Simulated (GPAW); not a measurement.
Planning a run of GPAW 26.7.0 on GaS (GaSe-type monolayer). The input:

```python
import json
import numpy as np
from gpaw.mpi import world
from gpaw.response.g0w0 import G0W0

gw = G0W0('full.gpw',
    filename='gw',
    kpts=[0, 2, 9],
    bands=(7, 11),
    ecut=80.0,
    truncation='2D',
    integrate_gamma='sphere',
    q0_correction=True,
    frequencies={'type': 'nonlinear', 'domega0': 0.15, 'omega2': 15.0},
    eta=0.1,
    nblocksmax=True,
    ecut_extrapolation=True)
gw.calculate()
res = {mode: {k: v for k, v in r.items() if k != 'sigma_eskwn'}
       for mode, r in gw.all_results.items()}

if world.rank == 0:
    with open('result.json', 'w') as f:
        json.dump(res, f, default=lambda x: x.tolist())
```

```sh
mpirun -n 16 gpaw python run.py
```

The stored states that it reads are on a 9×9×1 mesh. The cell holds 4 atoms: 2 Ga and 2 S. Cell: a = 3.550 Å, b = 3.550 Å, c = 15.300 Å, α = 90.0°, β = 90.0°, γ = 120.0°. Vacuum lies along c.

**Question.** Estimate wall time and host memory on 16 MPI ranks of AMD EPYC 7R43, shared host.

It took 6 min; on shared hardware allow 3 min to 12 min. Peak host memory was 5.8 GiB.

The screening grows as filled bands × empty bands × pairs of k points, times the square of the screening basis for the matrix.

[Paths, hosts, dates, memory and timing lines, banners, echoed tables and standing remarks are left out of the program output.]

[Logs are printed without paths, hosts, clocks, repeated set-up lines and the standing remarks that a program may print on its own settings, such as how far it seeks lower states.]

[Runs of the session that timed out or met a known fault of the program may be left out.]

[Hosts, paths, dates, database ids (printed as entryN), source tags and the programs' standing remarks are cut or masked in the printed files.]
